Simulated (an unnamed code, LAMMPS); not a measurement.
**A faulty run on amorphous 64SiO2-25Y2O3-11Al2O3 (mol %) (164 atoms)**

Program: the unnamed code. The cell: 28 Si, 22 Y, 10 Al and 104 O.

File input.yaml:

```yaml
crystal:
  lattice:
    - [13.2503, 0.0, 0.0]
    - [0.0, 13.2503, 0.0]
    - [0.0, 0.0, 13.2503]
  atoms:
    - { symbol: Si, position: [0.31948, 0.81984, 0.60563] }
    - { symbol: Si, position: [0.75154, 0.00861, 0.31622] }
    - { symbol: Si, position: [0.1096, 0.83758, 0.10274] }
    - { symbol: Si, position: [0.94552, 0.76516, 0.70432] }
    - { symbol: Si, position: [0.83696, 0.22436, 0.56524] }
    - { symbol: Si, position: [0.88123, 0.46083, 0.79848] }
    - { symbol: Si, position: [0.54414, 0.84006, 0.64377] }
    - { symbol: Si, position: [0.83716, 0.37264, 0.99289] }
    - { symbol: Si, position: [0.42161, 0.46722, 0.93632] }
    - { symbol: Si, position: [0.50803, 0.52882, 0.58368] }
    - { symbol: Si, position: [0.0261, 0.97023, 0.60757] }
    - { symbol: Si, position: [0.14455, 0.06905, 0.11379] }
    - { symbol: Si, position: [0.30002, 0.99163, 0.2709] }
    - { symbol: Si, position: [0.044, 0.55571, 0.66468] }
    - { symbol: Si, position: [0.26745, 0.46262, 0.10775] }
    - { symbol: Si, position: [0.99902, 0.37694, 0.52152] }
    - { symbol: Si, position: [0.53365, 0.08152, 0.5925] }
    - { symbol: Si, position: [0.88228, 0.1366, 0.95938] }
    [... 140 atom lines left out ...]
    - { symbol: O, position: [0.84081, 0.79783, 0.51419] }
    - { symbol: O, position: [0.40727, 0.55302, 0.85444] }
    - { symbol: O, position: [0.13008, 0.31943, 0.26236] }
    - { symbol: O, position: [0.9879, 0.52195, 0.7745] }
    - { symbol: O, position: [0.43664, 0.59598, 0.28594] }
    - { symbol: O, position: [0.56993, 0.27749, 0.05139] }
kpoints:
  mp_grid: { grid: [1, 1, 1] }
hamiltonian:
  xc: pbe
scf:
  occupations: { method: fixed }
  max_iter: 50
output:
  forces: true
```

Started as:

```bash
$ dft run input.yaml --threads 4 --pin off --max-ram 15872MiB --backend cpu --events-out ev --progress --plain --runs-dir out
```

Numbers of over 12 decimals in the logs are rounded to 6 here.

The program printed:

```text
Engine: dft, aarch64-unknown-linux-gnu
Pseudopotentials: kind: paw
Pseudopotential: Si, paw, valence charge 4, recommended cutoff 420 eV (normal), Si.paw
Pseudopotential: Y, paw, valence charge 11, recommended cutoff 420 eV (normal), Y.paw
Pseudopotential: Al, paw, valence charge 3, recommended cutoff 420 eV (normal), Al.paw
Pseudopotential: O, paw, valence charge 6, recommended cutoff 420 eV (normal), O.paw
[... 5 lines on functional and potentials left out ...]
Crystal: 164 atoms, lattice volume = 2326.361 Å³
Basis set: ecut = 420 eV, 45553 PW (Γ), exchange–correlation on 180×180×180 points (8 copies of the dense FFT grid, shifted against one another)
Bands: 668, of which v1, the nominal top of the filled ones, is band 504 counted from 1 (503 counted from 0)
Symmetry: 1 space group operations
Space group: P1 (ITA 1), of the structure as read, at distance tolerance 1.3e-4 Å
k-points: 1
[... 9 lines on functional and potentials left out ...]
Initial density: superposition of atomic densities (neutral atoms: chi_scale 0, normalization atom), corrected by the library's trained network
Initial wavefunctions: pseudopotential atomic-orbital guess
Functional: x = pbe(κ = 0.804, μ = 0.219515), c = pbe(β = 0.066725)
SCF iter   1: F=—  HF=-170551.481616 eV  |F-HF|=—  |Δ(HF+E_count)|=         —  Δρ=6.57e-1  dr2=3.41e4  ethr=1.77e-3  ⟨swp⟩=39.0  Hψ=12998  notcnv=0  defer=164
preconditioner: auto → Resta (q_TF=auto, 2.373 Å⁻¹)  ε∞=3.4  [insulator: Δε(μ)=0.096 eV  Ē_g=14.262 eV  n_scr=514 (ndim 8)  ℏωp=22.1 eV  f_vac=0.123  ε∞_Penn≈3.4  vacuum switching on, ρ_ref=1.5e-2 e/Å³]
SCF iter   2: F=—  HF=-177840.774719 eV  |F-HF|=—  |Δ(HF+E_count)|=    7.29e3  Δρ=8.48e-1  dr2=1.89e5  ethr=1.77e-3  ⟨swp⟩=45.0  Hψ=20351  notcnv=0  defer=162  recentre
SCF iter   3: F=—  HF=-168150.502665 eV  |F-HF|=—  |Δ(HF+E_count)|=    9.69e3  Δρ=4.42e-1  dr2=9.14e3  ethr=1.77e-3  ⟨swp⟩=28.0  Hψ=13353  notcnv=0  defer=160
SCF iter   4: F=—  HF=-167320.918773 eV  |F-HF|=—  |Δ(HF+E_count)|=    8.30e2  Δρ=3.04e-1  dr2=1.36e3  ethr=1.77e-3  ⟨swp⟩=15.0  Hψ=8422  notcnv=0  defer=161
SCF iter   5: F=—  HF=-166984.310059 eV  |F-HF|=—  |Δ(HF+E_count)|=    3.37e2  Δρ=1.76e-1  dr2=4.21e2  ethr=1.77e-3  ⟨swp⟩=8.0  Hψ=2600  notcnv=0  defer=163
SCF iter   6: F=—  HF=-166887.624383 eV  |F-HF|=—  |Δ(HF+E_count)|=    9.67e1  Δρ=9.93e-2  dr2=2.14e2  ethr=1.77e-3  ⟨swp⟩=12.0  Hψ=4048  notcnv=0  defer=161
SCF iter   7: F=—  HF=-166867.573354 eV  |F-HF|=—  |Δ(HF+E_count)|=    2.01e1  Δρ=4.82e-2  dr2=4.19e1  ethr=1.77e-3  ⟨swp⟩=8.0  Hψ=2707  notcnv=0  defer=161
SCF iter   8: F=—  HF=-166864.406639 eV  |F-HF|=—  |Δ(HF+E_count)|=    3.17e0  Δρ=2.85e-2  dr2=2.84e1  ethr=1.77e-3  ⟨swp⟩=7.0  Hψ=1522  notcnv=0  defer=158
automatic band count: iteration 8 solves 664 bands in place of 668: the levels show a gap, and the empty bands left out lie too high to hold charge; the band table lists the bands solved (type scf.n_extra_bands for more)
SCF iter   9: F=—  HF=-166862.155502 eV  |F-HF|=—  |Δ(HF+E_count)|=    2.25e0  Δρ=1.12e-2  dr2=7.76e0  ethr=1.77e-3  ⟨swp⟩=6.0  Hψ=1938  notcnv=0  defer=161
automatic band count: iteration 9 solves 668 bands in place of 664: the levels no longer show a gap clear of their residuals, so the SCF keeps every band
SCF iter  10: F=—  HF=-166861.146327 eV  |F-HF|=—  |Δ(HF+E_count)|=    1.01e0  Δρ=6.12e-3  dr2=2.32e0  ethr=7.70e-4  ⟨swp⟩=4.0  Hψ=1168  notcnv=0  defer=162
SCF iter  11: F=—  HF=-166860.686668 eV  |F-HF|=—  |Δ(HF+E_count)|=   4.60e-1  Δρ=3.87e-3  dr2=5.06e-1  ethr=2.31e-4  ⟨swp⟩=4.0  Hψ=1176  notcnv=0  defer=162
SCF iter  12: F=—  HF=-166860.580264 eV  |F-HF|=—  |Δ(HF+E_count)|=   1.06e-1  Δρ=1.45e-3  dr2=7.38e-2  ethr=5.02e-5  ⟨swp⟩=4.0  Hψ=1188  notcnv=0  defer=162
SCF iter  13: F=—  HF=-166860.574665 eV  |F-HF|=—  |Δ(HF+E_count)|=   5.60e-3  Δρ=8.42e-4  dr2=1.84e-2  ethr=7.33e-6  ⟨swp⟩=5.0  Hψ=1328  notcnv=0  defer=162
SCF iter  14: F=—  HF=-166860.571801 eV  |F-HF|=—  |Δ(HF+E_count)|=   2.86e-3  Δρ=3.09e-4  dr2=1.96e-3  ethr=1.83e-6  ⟨swp⟩=4.0  Hψ=1329  notcnv=0  defer=162
SCF iter  15: F=—  HF=-166860.571902 eV  |F-HF|=—  |Δ(HF+E_count)|=   1.01e-4  Δρ=1.51e-4  dr2=5.20e-4  ethr=1.94e-7  ⟨swp⟩=4.0  Hψ=1324  notcnv=0  defer=162
SCF iter  16: F=—  HF=-166860.572609 eV  |F-HF|=—  |Δ(HF+E_count)|=   7.08e-4  Δρ=4.79e-5  dr2=5.50e-5  ethr=5.16e-8  ⟨swp⟩=3.0  Hψ=1059  notcnv=0  defer=162
SCF iter  17: F=—  HF=-166860.572615 eV  |F-HF|=—  |Δ(HF+E_count)|=   5.49e-6  Δρ=2.77e-5  dr2=2.13e-5  ethr=5.45e-9  ⟨swp⟩=3.0  Hψ=991  notcnv=0  defer=162
SCF iter  18: F=—  HF=-166860.572614 eV  |F-HF|=—  |Δ(HF+E_count)|=   6.71e-7  Δρ=9.15e-6  dr2=1.98e-6  ethr=2.11e-9  ⟨swp⟩=3.0  Hψ=846  notcnv=0  defer=162
SCF iter  19: F=-166860.572614 eV  HF=-166860.572614 eV  |F-HF|=7.19e-8  |Δ(HF+E_count)|=   4.55e-7  Δρ=3.96e-6  dr2=3.23e-7  ethr=9.92e-11  ⟨swp⟩=6.0  Hψ=2132  notcnv=0
SCF 1 converged in 19 iterations: F = -166860.572614 eV  dr2 = 3.23e-7
[...]
SCF converged after 19 iterations
Free energy (F): -166860.572614 eV
Harris-Foulkes:  -166860.572614 eV  (|F-HF|=7.19e-8)
Internal energy: -166860.572614 eV  (E = F + TS)
E sigma→0 (E₀):  -166860.572614 eV
Fermi energy:    7.541887 eV
--- Per-component energies (eV) ---
  E_band       = -5396.642367
  E_kinetic    = 26722.703542
  E_local      = -68898.716766  (includes V_loc(G=0)·N_el)
  E_nonlocal   = 6932.550355
  E_hartree    = 25418.781957
  E_xc         = -13518.045288
  E_vxc        = -15884.413849  (∫ρ·V_xc dr)
  E_paw        = -97730.941874  (= ΣΔE_a)
  E_vpaw       = -5106.602151  (= ΣTr[D̂ρ^β])
  E_aug_tail   = 0.264325  (compensation charges beyond the density's cutoff)
  E_ewald      = -45787.168865
  E_smearing   = -0.000000  (= −TS)
  E_closure    = 0.000000  (closes the sum)
  Σ components = -166860.572614   (vs F -166860.572614, Δ=0.00e0)
--- Forces (eV/Å), atoms counted from 1 ---
  atom   1  Si     0.08657265     2.48809712     0.20918092
  atom   2  Si     0.57191846     1.23415026     0.49052561
  atom   3  Si     1.66588837     1.28134366    -0.17294476
  atom   4  Si     0.69427901    -1.09983214     1.17291185
  atom   5  Si     0.32355573     0.54721480    -0.37402913
  atom   6  Si     0.15730421    -0.66262273    -0.19881289
  atom   7  Si    -0.97368145     0.86669487     0.12726620
  atom   8  Si    -0.71992601    -1.25840723    -1.37997380
  atom   9  Si    -0.45000606    -1.24748761    -0.11125373
  atom  10  Si     0.81052816    -0.71086037    -0.61245539
  atom  11  Si     0.47740544    -0.17714425    -1.07349605
  atom  12  Si     0.18214646    -1.56693349     0.23068594
  atom  13  Si     0.21142655    -1.58940513    -0.50754251
  atom  14  Si    -5.72257233     0.62615105     2.43938312
[...]
atom 163  O      1.00674994     1.46940500    -0.26993118
  atom 164  O      0.33659030     0.40035091     0.44660476
  max |Σ_I F_I| component: 1.68e-4 eV/Å
```

Run time: 4.4 min. Hardware: 4 threads of Arm Neoverse V1, shared host; peak memory 3.5 GiB.

Q: Name the fault and the fix.

Atoms that overlap: crystal.atoms[137].position = [0.19956499, 0.53988, 0.65049].

The fix is to restore the position.

The run converged all the same, so the exit status doesn't show the fault.

[Logs are printed without paths, hosts, clocks, repeated set-up lines and the standing remarks that a program may print on its own settings, such as how far it seeks lower states.]

[Hosts, paths, dates, database ids (printed as entryN), source tags and the programs' standing remarks are cut or masked in the printed files.]
